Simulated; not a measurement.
# Relaxing random alloy of the zinc-blende GaAs-AlAs line, x = 0.625 (64 atoms), part 2 of 3

Wanted: the relaxed structure of random alloy of the zinc-blende GaAs-AlAs line, x = 0.625 (64 atoms) and its electronic structure.

Kohn-Sham DFT, PBE, PAW (set soft_2), plane waves.

The cell: 12 Ga, 32 As and 20 Al. The host structure and its lattice constant were typed by rule, without a check against the phase diagram. Only the Γ point is sampled in the main run, in a cell whose shortest periodic width is 11 Å.

So far. Step 3 (Cell and atoms relaxed): The relaxation changed the energy by -5.29 meV/atom, and atoms moved by 0.033 Å r.m.s., 0.07 Å at most.

### 5. Single point at the relaxed geometry

The electronic structure is read at the final geometry, in a run of its own.

input.yaml

```yaml
crystal:
  lattice:
    - [11.48023, -0.00028, 0.00038]
    - [-0.00028, 11.4787, -0.00066]
    - [0.00038, -0.00066, 11.47826]
  atoms:
    - { symbol: Ga, position: [0.00041, 0.00029, 1.0e-05] }
    - { symbol: As, position: [0.12558, 0.12571, 0.12553] }
    - { symbol: Al, position: [0.00027, 0.25014, 0.25045] }
    - { symbol: As, position: [0.12535, 0.37506, 0.37518] }
    [... 54 atom lines left out ...]
    - { symbol: Ga, position: [0.50004, 0.75012, 0.74987] }
    - { symbol: As, position: [0.62512, 0.87532, 0.8751] }
    - { symbol: Ga, position: [0.75018, 0.5001, 0.75002] }
    - { symbol: As, position: [0.87558, 0.62548, 0.87468] }
    - { symbol: Al, position: [0.7501, 0.75045, 0.5001] }
    - { symbol: As, position: [0.87544, 0.8749, 0.6247] }
kpoints:
  mp_grid: { grid: [1, 1, 1] }
hamiltonian:
  xc: pbe
scf:
  occupations: { method: fermi_dirac, width: 0.025 }
output:
  forces: true
  stress: true
  populations: true
  dos:
    method: { smearing: { sigma: 0.08 } }
    de: 0.05
    projected: { site_lists: { Al: [Al], As: [As], Ga: [Ga] } }
  eigenvalues: true
  write_density: true
  write_potential: true
  volumetric_format: npy
```

Command:

```
> dft run input.yaml --threads 4 --pin off --max-ram 8192MiB --backend cpu --events-out ev --progress --plain --runs-dir out
```

Numbers of over 12 decimals in the logs are rounded to 6 here.

Log:

```text
[...]
Crystal: 64 atoms, lattice volume = 1512.583 Å³
Basis set: ecut = 420 eV, 29423 PW (Γ), exchange–correlation on 160×160×160 points (8 copies of the dense FFT grid, shifted against one another)
Bands: 418, of which v1, the nominal top of the filled ones, is band 348 counted from 1 (347 counted from 0)
Symmetry: 1 space group operations
[...]
k-points: 1
[...]
SCF iter   1: F=—  HF=-211565.785080 eV  |F-HF|=—  |Δ(HF+E_count)|=         —  Δρ=1.18e-3  dr2=1.64e-2  ethr=1.77e-3  ⟨swp⟩=6.0  Hψ=1553  notcnv=0  defer=16
[...]
SCF iter   8: F=-211565.770841 eV  HF=-211565.770841 eV  |F-HF|=2.07e-8  |Δ(HF+E_count)|=   2.63e-7  Δρ=1.00e-6  dr2=2.61e-8  ethr=1.44e-11  ⟨swp⟩=18.0  Hψ=3769  notcnv=0
SCF 1 converged in 8 iterations: F = -211565.770841 eV  dr2 = 2.61e-8
[...]
SCF converged after 8 iterations
Free energy (F): -211565.770841 eV
[...]
Internal energy: -211565.770841 eV  (E = F + TS)
E sigma→0 (E₀):  -211565.770841 eV
Fermi energy:    7.112821 eV
[...]
--- Forces (eV/Å), atoms counted from 1 ---
  atom   1  Ga    -0.00079893    -0.00198299     0.00053977
  atom   2  As    -0.00033293     0.00065056     0.00243942
  atom   3  Al     0.00355102     0.00006688    -0.00005004
  atom   4  As    -0.00285998     0.00092626     0.00001409
  atom   5  Al     0.00222217     0.00946409     0.00223138
  atom   6  As    -0.00059584    -0.00253499     0.00016000
  atom   7  Al     0.00340961    -0.00033074     0.00387323
  atom   8  As    -0.00003453     0.00064779    -0.00117221
  atom   9  Al    -0.00064281     0.00167077    -0.00297979
  atom  10  As     0.00063574    -0.00071789    -0.00023000
  atom  11  Ga     0.00086710     0.00151630    -0.00042160
  atom  12  As     0.00060011     0.00128717    -0.00098586
  atom  13  Al     0.00095699    -0.00166941     0.00393956
  atom  14  As     0.00071623    -0.00004998    -0.00155239
[...]
atom  63  Al    -0.00134307     0.00542639    -0.00346627
  atom  64  As     0.00281894    -0.00149257     0.00083919
  max |Σ_I F_I| component: 1.79e-6 eV/Å
--- Stress (GPa, compression-positive) ---
        0.005240       0.003813      -0.004410
        0.003813       0.010847       0.006605
       -0.004410       0.006605       0.015013
  P = ⅓ Tr σ = 0.0104 GPa (0.104 kbar)
--- Band table (eV) ---
[...]
--- Löwdin populations: 64 sites ---
  site symbol       q [e]
     0     Ga     12.9081
     1     As     15.2851
     2     Al      2.5889
[...]
63     As     15.2859
  spilling = 0.002142 (of n_electrons = 696.000000)
```

It took 92 s on 4 threads of Intel Xeon at 2.50GHz (Skylake/Cascade Lake), shared host; peak memory 2.1 GiB; 2.7 min of CPU time.

Numbers from this run:

| Quantity | Value |
| --- | --- |
| free energy | -211565.7708 eV |
| free energy per atom | -3305.7152 eV/atom |
| SCF cycles | 8 |
| pressure | 0.01037 GPa |
| r.m.s. force component | 0.00243 eV/Å |
| longest force | 0.00997 eV/Å |
| Fermi energy | 7.113 eV |
| gap (highest filled to lowest empty level) | 1.023 eV |
| spilling of the projection | 0.002142 |

Löwdin charges by element (they lack the spilled electrons, 0.023 e an atom on average):

```csv
element,coordination,atoms,mean charge (e),spread,least,most
Al,all,20,0.410,0.0011,0.408,0.413
As,all,32,-0.244,0.0822,-0.367,-0.0372
Ga,all,12,0.0906,0.0017,0.0859,0.0923
```

Charge against the make-up of the first shell:

```csv
Al neighbours of As,atoms,mean charge (e)
0,1,-0.037
1,4,-0.12
2,10,-0.203
3,12,-0.285
4,5,-0.366
```

Density of states as counts of states in windows of 1 eV (from the Fermi level), total and the larger projections:

```csv
from (eV),to (eV),total,As p,Al p,Ga p,Al s,Ga s,As s
-10,-7,0.0,0.0,0.0,0.0,0.0,0.0,0.0
-7,-6,20.9,9.7,0.9,0.6,2.5,6.7,0.4
-6,-5,29.0,14.5,1.5,0.9,7.7,2.3,1.9
-5,-4,5.7,2.9,0.1,0.1,1.0,0.6,0.9
-4,-3,54.5,32.3,10.6,6.5,2.5,0.8,1.3
-3,-2,13.6,9.0,2.8,1.7,0.0,0.0,0.0
-2,-1,62.4,45.9,9.3,6.5,0.0,0.0,0.0
-1,0,6.0,5.3,0.3,0.3,0.0,0.0,0.0
0,1,10.4,0.7,2.6,1.1,1.2,1.7,2.5
1,2,23.3,4.1,5.5,3.1,3.8,2.6,2.0
2,3,29.3,5.9,7.2,3.8,4.1,1.9,3.0
3,4,24.8,6.1,7.7,3.9,1.4,0.2,0.9
```

Between -26 and -10 eV lie 184 more states.

The stored curve holds about 376 of the 696 electrons; the rest, give or take the few that broadening carries across the Fermi level, lie in deeper levels below its range.

The levels nearest the highest filled one (over half full), pooled over k-points and spins:

```csv
level less the highest filled one (eV),occupation
-0.884,2
-0.874,2
-0.872,2
-0.0021,2
-0.0011,2
0,2
1.02,0
1.37,0
1.45,0
1.47,0
1.49,0
1.50,0
```

Valence density in the ac plane at fractional y = 0.000, with atoms of Ga and Al within 0.2 Å of it. It is the smooth field of the valence electrons, not physical close to the nuclei.

Ten steps, logarithmic in the rise over the least value, from '0' (0 e/Å³) to '9' (32 e/Å³), each cell a mean:
```
85210000000001378521000000000137
22100000000001122110000000000112
00000000000000000000000000000000
00000000000000000000001111000000
00000000000000000000012443100000
00000000000000000000014896210000
00000000000000000000013785200000
00000000001000000000011221100000
00000000000000000000000000000000
00000000000000000000000000000000
00000000000000000000000000000000
00000000000000000000000000000000
00000000000000000000000000000000
00000000000000000000000000000000
00000000000000000000000000000000
00000000000000000000000000000000
00000000000000000000000000000000
00000000000000000000000000000000
00000000000000000000000000000000
00000000000000000000000000000000
00000000000000000000000000000000
11000000000000111100000000000011
53100000000001245310000000000124
96210000000001489621000000000148
```
Columns run along a (11.5 Å), rows up along c (11.5 Å). Atoms in or near the plane, at fractional coordinates: Ga at (0.00, 0.00), Al at (0.25, 0.25), Al at (0.00, 0.50), Al at (0.25, 0.75), Ga at (0.50, 0.00), Al at (0.75, 0.25), Al at (0.50, 0.50), Ga at (0.75, 0.75).

Electrostatic potential energy in the ac plane at fractional y = 0.000, with atoms of Ga and Al within 0.2 Å of it. With pseudopotentials it is smooth inside the atoms' cores, unlike the true potential.

Values in eV, 13 rows by 16 columns, each cell a mean:
```
-12   2   9  10  11  10   5  -9 -12   2   9  10  11  10   6  -9
  7   9   9   8   7   9   9   8   7   9   9   8   8   9   9   8
 11  10   5  -6  -7   2   9  10  11  10   6  -9 -12   2   9  11
 11  10   4  -7  -6   0   9  11  11  10   4 -13 -15  -1   9  11
  9   9   8   5   4   7   9   9   9   9   8   5   4   8   9   9
 -5   4   9  10  10  10   6  -3  -4   4   9  10  10  10   6  -3
 -4  -2   9  11  11  10   3  -7  -4  -2   9  11  11  10   3  -7
 -1   6   9  10  10   9   7   0  -1   6   9  10  10   9   7   1
 10   9   7   1  -1   6   9  10  10   9   7   1  -1   6   9  10
 11  10   3  -7  -4  -2   9  11  11  10   3  -7  -5  -2   9  11
 10  10   6  -3  -5   4   9  10  10  10   6  -3  -5   4   9  10
  4   8   9   9   9   9   8   5   4   8   9   9   9   9   8   5
-14   0   9  11  11  10   4 -13 -14   0   9  11  11  10   4 -12
```
Columns run along a (11.5 Å; values clipped at the 3rd and 97th percentile), rows up along c (11.5 Å). Atoms in or near the plane, at fractional coordinates: Ga at (0.00, 0.00), Al at (0.25, 0.25), Al at (0.00, 0.50), Al at (0.25, 0.75), Ga at (0.50, 0.00), Al at (0.75, 0.25), Al at (0.50, 0.50), Ga at (0.75, 0.75).

Mean Löwdin charges: Al +0.41, As -0.24, Ga +0.09 e. Charges this small depend on the projection, at times even in sign. The charge on As changes by -0.082 e for each Al neighbour that takes the place of another kind, on average.

The surroundings of As60, whose charge lies farthest from its element's mean, nearest first, numbered as they follow in the input and with coordinates relative to it.

```csv
atom,x,y,z,distance (Å),bonds,Löwdin charge (e)
As60,0.00,0.00,0.00,0.00,4,-0.04
Ga33,-1.44,1.44,1.44,2.49,4,0.09
Ga45,1.44,1.44,-1.44,2.49,4,0.09
Ga59,-1.44,-1.44,-1.44,2.49,4,0.09
Ga55,1.44,-1.44,1.44,2.49,4,0.09
As46,2.87,2.87,0.01,4.06,4,-0.12
As56,2.87,0.01,2.87,4.06,4,-0.12
As32,-2.87,0.01,-2.87,4.06,4,-0.20
```

The column of bonds counts only the pairs As-Al within 2.88 Å, As-Ga within 2.88 Å; other neighbours, such as metal atoms beside each other in a compound, aren't counted, and periodic images can show an atom twice.

### 6. K-mesh 2×2×2

Large cells are often run on few k-points; this run checks whether the reference had enough.

Changes to input.yaml since step 5:

```diff
@@ -8,3 +8,3 @@
 kpoints:
-  mp_grid: { grid: [1, 1, 1] }
+  mp_grid: { grid: [2, 2, 2] }
 hamiltonian:
@@ -22,4 +22 @@
   eigenvalues: true
-  write_density: true
-  write_potential: true
-  volumetric_format: npy
```

Log:

```text
[...]
Crystal: 64 atoms, lattice volume = 1512.583 Å³
Basis set: ecut = 420 eV, 29423 PW (Γ), exchange–correlation on 160×160×160 points (8 copies of the dense FFT grid, shifted against one another)
Bands: 418, of which v1, the nominal top of the filled ones, is band 348 counted from 1 (347 counted from 0)
Symmetry: 1 space group operations
[...]
k-points: 8
[...]
SCF iter   1: F=—  HF=-211570.403990 eV  |F-HF|=—  |Δ(HF+E_count)|=         —  Δρ=1.68e-3  dr2=8.32e-2  ethr=1.77e-3  ⟨swp⟩=6.0  Hψ=12349  notcnv=0  defer=51
[...]
SCF iter   7: F=—  HF=-211570.371045 eV  |F-HF|=—  |Δ(HF+E_count)|=   1.23e-6  Δρ=7.74e-6  dr2=6.79e-7  ethr=1.77e-9  ⟨swp⟩=2.0  Hψ=5618  notcnv=0  defer=443
SCF iter   8: F=-211570.371047 eV  HF=-211570.371047 eV  |F-HF|=6.04e-8  |Δ(HF+E_count)|=   2.51e-6  Δρ=1.39e-6  dr2=5.47e-8  ethr=1.44e-11  ⟨swp⟩=11.4  Hψ=18113  notcnv=0
SCF 1 converged in 8 iterations: F = -211570.371047 eV  dr2 = 5.47e-8
[...]
SCF converged after 8 iterations
Free energy (F): -211570.371047 eV
[...]
Internal energy: -211570.371047 eV  (E = F + TS)
E sigma→0 (E₀):  -211570.371047 eV
Fermi energy:    7.075182 eV
[...]
Σ components = -211570.371047   (vs F -211570.371047, Δ=0.00e0)
--- Forces (eV/Å), atoms counted from 1 ---
  atom   1  Ga    -0.00622682    -0.00113524     0.00094293
  atom   2  As     0.00197486    -0.00055192     0.00255307
  atom   3  Al     0.00236957     0.00007227    -0.00262568
  atom   4  As    -0.00767720     0.00352017    -0.00411465
[...]
atom  64  As     0.00777551     0.00181211     0.00236513
  max |Σ_I F_I| component: 2.67e-6 eV/Å
--- Stress (GPa, compression-positive) ---
       -0.174606       0.003475      -0.002651
        0.003475      -0.169783       0.005849
       -0.002651       0.005849      -0.165171
  P = ⅓ Tr σ = -0.1699 GPa (-1.699 kbar)
--- Band table (eV; the first three rows and the last of 8) ---
[...]
--- Löwdin populations: 64 sites ---
  site symbol       q [e]
     0     Ga     12.9267
     1     As     15.2607
     2     Al      2.6136
[...]
63     As     15.2608
  spilling = 0.002162 (of n_electrons = 696.000000)
```

Run time: 9.2 min. Hardware: 4 threads; peak memory 5.7 GiB.

The program notes that it cut back its work space to fit the memory limit.

Geometry and reference: those of the single point at the relaxed geometry.

Forces differ from those of the single point at the relaxed geometry by 3.3 meV/Å r.m.s.; the energy by -72 meV/atom, the pressure by -0.18 GPa and the gap by +0.013 eV. It took 9.2 min and 8 cycles; the reference's time can't be set against it, since the two runs asked for unlike analyses.

### 7. Functional HSE06

HSE06 mixes in a quarter of exact exchange at short range, which counters self-interaction, at a higher cost.

This step: Kohn-Sham DFT, HSE06, PAW (set soft_2), plane waves.

Changes to input.yaml since step 6:

```diff
@@ -8,5 +8,5 @@
 kpoints:
-  mp_grid: { grid: [2, 2, 2] }
+  mp_grid: { grid: [1, 1, 1] }
 hamiltonian:
-  xc: pbe
+  xc: hse06
 scf:
```

Log:

```text
Warning: output.stress: scf.convergence.dr2_threshold = 1e-7 eV (the SCF's general default) is looser than the 1.6e-9 eV advised for a printed stress (1e-10 eV for each atom of the cell: 64, of which 16 are counted). What an SCF threshold leaves in a stress goes as its square root, and in the free energy as the threshold itself, and one threshold admits the most on a small cell: [...]
Warning: output.stress: scf.exx.energy_threshold = 1e-6 eV is looser than the 1.6e-7 eV advised for a stress under a hybrid functional (1e-8 eV for each atom of the cell: 64, of which 16 are counted). Every SCF of the exchange loop can meet its threshold on dr2 while the loop round them stops early: [...]
exact exchange: scf.exx.singularity resolves to wigner_seitz, which cuts the screened interaction at the faces of the exchange supercell's Wigner-Seitz cell, so that each pair interacts once, at the shortest of its separations (the periodic images that this leaves out come, [...]
[...]
Crystal: 64 atoms, lattice volume = 1512.583 Å³
Basis set: ecut = 420 eV, 29423 PW (Γ), exchange–correlation on 160×160×160 points (8 copies of the dense FFT grid, shifted against one another)
Bands: 418, of which v1, the nominal top of the filled ones, is band 348 counted from 1 (347 counted from 0)
Symmetry: 1 space group operations
[...]
k-points: 1
[...]
SCF iter   1: F=—  HF=-211565.754769 eV  |F-HF|=—  |Δ(HF+E_count)|=         —  Δρ=1.29e-3  dr2=2.18e-2  ethr=1.77e-3  ⟨swp⟩=10.0  Hψ=1716  notcnv=0
[...]
SCF iter   4: F=—  HF=-211565.761785 eV  |F-HF|=—  |Δ(HF+E_count)|=   7.79e-4  Δρ=1.62e-4  dr2=5.55e-4  ethr=6.50e-8  ⟨swp⟩=7.0  Hψ=1822  notcnv=0  defer=11
eigensolver tolerance schedule calibrated: the retry pair's looser diagonalisation under-reported the residual by θ = 0.19 (0.17/decade); ethr = c·dr2/N_el runs at the constant in force after the calibration composes with the one it found (an armed cap, an earlier calibration), c = 3.7e-2
SCF iter   5: F=—  HF=-211565.761866 eV  |F-HF|=—  |Δ(HF+E_count)|=   8.12e-5  Δρ=8.63e-5  dr2=2.24e-4  ethr=2.92e-8  ⟨swp⟩=5.0  Hψ=973  notcnv=0  defer=12
SCF iter   6: F=-211565.761878 eV  HF=-211565.761878 eV  |F-HF|=2.59e-7  |Δ(HF+E_count)|=   1.20e-5  Δρ=2.97e-5  dr2=1.37e-5  ethr=1.18e-8  ⟨swp⟩=7.0  Hψ=931  notcnv=0  defer=11
SCF 1 stopped early in 6 iterations: F = -211565.761878 eV  dr2 = 1.37e-5
[...]
Exchange kernel: α = 0.2500, screened, ω = 0.2079 Å⁻¹, Wigner–Seitz truncation, v(0) = 964.2980 eV·Å³, q-mesh 1×1×1, nearest image of the exchange supercell L = 11.48 Å, pair-density grid 50×50×50, without the augmentation charges, whose exchange is taken in its separable form (sized by the pseudopotential files, [...]
Frozen-core exchange: fock
SCF iter   1: F=—  HF=-211621.582393 eV  |F-HF|=—  |Δ(HF+E_count)|=         —  Δρ=8.38e-3  dr2=4.51e-1  ethr=1.97e-8  ⟨swp⟩=20.0  Hψ=2863  notcnv=9
[...]
SCF iter   8: F=—  HF=-211621.396337 eV  |F-HF|=—  |Δ(HF+E_count)|=   3.63e-3  Δρ=1.21e-4  dr2=3.05e-4  ethr=7.91e-9  ⟨swp⟩=6.0  Hψ=1557  notcnv=0  defer=5
SCF iter   9: F=-211621.396248 eV  HF=-211621.396253 eV  |F-HF|=5.09e-6  |Δ(HF+E_count)|=   8.35e-5  Δρ=1.23e-5  dr2=1.55e-5  ethr=7.91e-9  ⟨swp⟩=4.0  Hψ=972  notcnv=0
SCF 2 stopped early in 9 iterations: F = -211621.396248 eV  dr2 = 1.55e-5
  Residual-converged pass: ⟨swp⟩=4.0  Hψ=1139  notcnv=0  max |occ|·‖R‖ = 6.4e-6 eV (tolerance 6.7e-6 eV)  dr2=1.54e-5  dr2_onsite=8.16e-7  max |Δocc| = 6.5e-23
hybrid outer 1: dexx = +2.400e-1 eV, tail = 1.12e-3 eV
[...]
Frozen-core exchange: fock
SCF iter   1: F=—  HF=-211621.400393 eV  |F-HF|=—  |Δ(HF+E_count)|=         —  Δρ=4.55e-5  dr2=2.72e-5  ethr=8.01e-7  ⟨swp⟩=15.0  Hψ=1032  notcnv=0
[...]
SCF iter   7: F=—  HF=-211621.400426 eV  |F-HF|=—  |Δ(HF+E_count)|=   1.68e-7  Δρ=5.01e-7  dr2=5.23e-8  ethr=4.90e-11  ⟨swp⟩=4.0  Hψ=864  notcnv=0
SCF iter   8: F=-211621.400426 eV  HF=-211621.400426 eV  |F-HF|=1.63e-9  |Δ(HF+E_count)|=   1.80e-9  Δρ=2.45e-7  dr2=8.43e-9  ethr=7.15e-12 (applied; sched 2.06e-12)  ⟨swp⟩=4.0  Hψ=1006  notcnv=0
SCF 3 converged in 8 iterations: F = -211621.400426 eV  dr2 = 8.43e-9
[...]
hybrid outer 2: dexx = +2.112e-5 eV, tail = 3.97e-7 eV, Δε = 2.63e-3 eV (about 7.78e-5 eV left of the loop's levels), ΔF = 3.50e-3 eV/Å (tail 6.33e-4)
[...]
Frozen-core exchange: fock
SCF iter   1: F=—  HF=-211621.400425 eV  |F-HF|=—  |Δ(HF+E_count)|=         —  Δρ=1.25e-6  dr2=5.62e-8  ethr=2.85e-10  ⟨swp⟩=20.0  Hψ=1366  notcnv=12
[...]
SCF iter   2: F=-211621.400425 eV  HF=-211621.400425 eV  |F-HF|=1.46e-9  |Δ(HF+E_count)|=   1.18e-8  Δρ=2.25e-7  dr2=3.80e-9  ethr=2.99e-12 (applied; sched 2.66e-12)  ⟨swp⟩=4.0  Hψ=1126  notcnv=0  defer=2
SCF 4 converged in 2 iterations: F = -211621.400425 eV  dr2 = 3.80e-9
[...]
hybrid SCF converged: 3 outer / 19 inner (+6 warm-up), last move |dexx| = 1.03e-8 eV, tail = 8.55e-9 eV
Stability not checked: this state was not tested for a lower state beside it, because the functional holds exact exchange (a hybrid, or Hartree-Fock), whose exchange loop this test does not read (fock_operator; see scf.lower_state_search)
Free energy (F): -211621.400425 eV
Frozen-core exchange: fock
[...]
Internal energy: -211621.400425 eV  (E = F + TS)
E sigma→0 (E₀):  -211621.400425 eV
Fermi energy:    7.105777 eV
[...]
Σ components = -211621.400425   (vs F -211621.400425, Δ=0.00e0)
--- Forces (eV/Å), atoms counted from 1 ---
  atom   1  Ga    -0.00308851    -0.00035002     0.00226890
  atom   2  As    -0.01965894    -0.02243155    -0.01818149
  atom   3  Al     0.00300158     0.00026195    -0.00247988
  atom   4  As    -0.00644576     0.00350474    -0.00320866
[...]
atom  64  As    -0.01595346     0.02306381     0.02361256
  max |Σ_I F_I| component: 6.41e-5 eV/Å
--- Stress (GPa, compression-positive) ---
       -1.863290       0.003730      -0.003289
        0.003730      -1.858329       0.006630
       -0.003289       0.006631      -1.851861
  P = ⅓ Tr σ = -1.8578 GPa (-18.578 kbar)
--- Band table (eV) ---
[...]
--- Löwdin populations: 64 sites ---
  site symbol       q [e]
     0     Ga     12.8669
     1     As     15.3106
     2     Al      2.5645
[...]
63     As     15.3109
  spilling = 0.002270 (of n_electrons = 696.000000)
```

Wall time 19 min (4 threads); peak memory 4.7 GiB.

The program notes that the exchange threshold is loose for the stress and the SCF threshold is loose for the stress.

Geometry and reference: those of the single point at the relaxed geometry.

Forces differ from those of the single point at the relaxed geometry by 15 meV/Å r.m.s.; the pressure by -1.9 GPa and the gap by +0.89 eV. It took 19 min and 25 cycles; the reference's time can't be set against it, since the two runs asked for unlike analyses.

Numbers from this run:

* free energy: -211621.4004 eV
* free energy per atom: -3306.5844 eV/atom
* SCF cycles: 25
* pressure: -1.858 GPa
* r.m.s. force component: 0.01543 eV/Å
* longest force: 0.04977 eV/Å
* Fermi energy: 7.106 eV
* gap (highest filled to lowest empty level): 1.91 eV
* spilling of the projection: 0.00227

Löwdin charges by element (they lack the spilled electrons, 0.025 e an atom on average):

```csv
element,coordination,atoms,mean charge (e),spread,least,most
Al,all,20,0.434,0.0011,0.432,0.437
As,all,32,-0.272,0.0773,-0.388,-0.078
Ga,all,12,0.132,0.0016,0.127,0.134
```

Charge against the make-up of the first shell:

```csv
Al neighbours of As,atoms,mean charge (e)
0,1,-0.078
1,4,-0.155
2,10,-0.233
3,12,-0.311
4,5,-0.387
```

Density of states as counts of states in windows of 1 eV (from the Fermi level), total and the larger projections:

```csv
from (eV),to (eV),total,As p,Al p,Ga p,Al s,Ga s,As s
-10,-8,0.0,0.0,0.0,0.0,0.0,0.0,0.0
-8,-7,19.5,9.4,0.9,0.5,2.3,6.0,0.3
-7,-6,26.0,13.3,1.3,0.8,6.5,2.5,1.6
-6,-5,4.5,2.4,0.3,0.2,1.2,0.1,0.3
-5,-4,55.5,33.4,9.6,5.7,3.1,1.3,2.1
-4,-3,16.5,10.4,3.5,2.4,0.1,0.0,0.0
-3,-2,42.4,31.1,7.0,4.0,0.0,0.0,0.0
-2,-1,23.4,17.9,2.5,2.8,0.0,0.0,0.0
-1,0,4.2,3.6,0.2,0.2,0.0,0.0,0.0
0,1,1.7,0.1,0.1,0.0,0.3,0.6,0.6
1,2,21.5,3.1,4.6,2.2,2.9,2.9,3.4
2,3,26.9,4.4,7.9,4.3,3.4,2.4,2.2
3,4,25.8,4.7,6.6,3.8,3.6,0.5,2.3
4,5,33.3,8.8,9.7,5.4,1.0,1.1,0.1
```

Between -26 and -10 eV lie 184 more states.

The stored curve holds about 376 of the 696 electrons; the rest, give or take the few that broadening carries across the Fermi level, lie in deeper levels below its range.

The levels nearest the highest filled one (over half full), pooled over k-points and spins:

```csv
level less the highest filled one (eV),occupation
-0.957,2
-0.945,2
-0.942,2
-0.0022,2
-0.0013,2
0,2
1.91,0
2.13,0
2.14,0
2.14,0
2.18,0
2.27,0
```

(Continued in part 3 of 3.)

[Logs are printed without paths, hosts, clocks, repeated set-up lines and the standing remarks that a program may print on its own settings, such as how far it seeks lower states.]

[Hosts, paths, dates, database ids (printed as entryN), source tags and the programs' standing remarks are cut or masked in the printed files.]
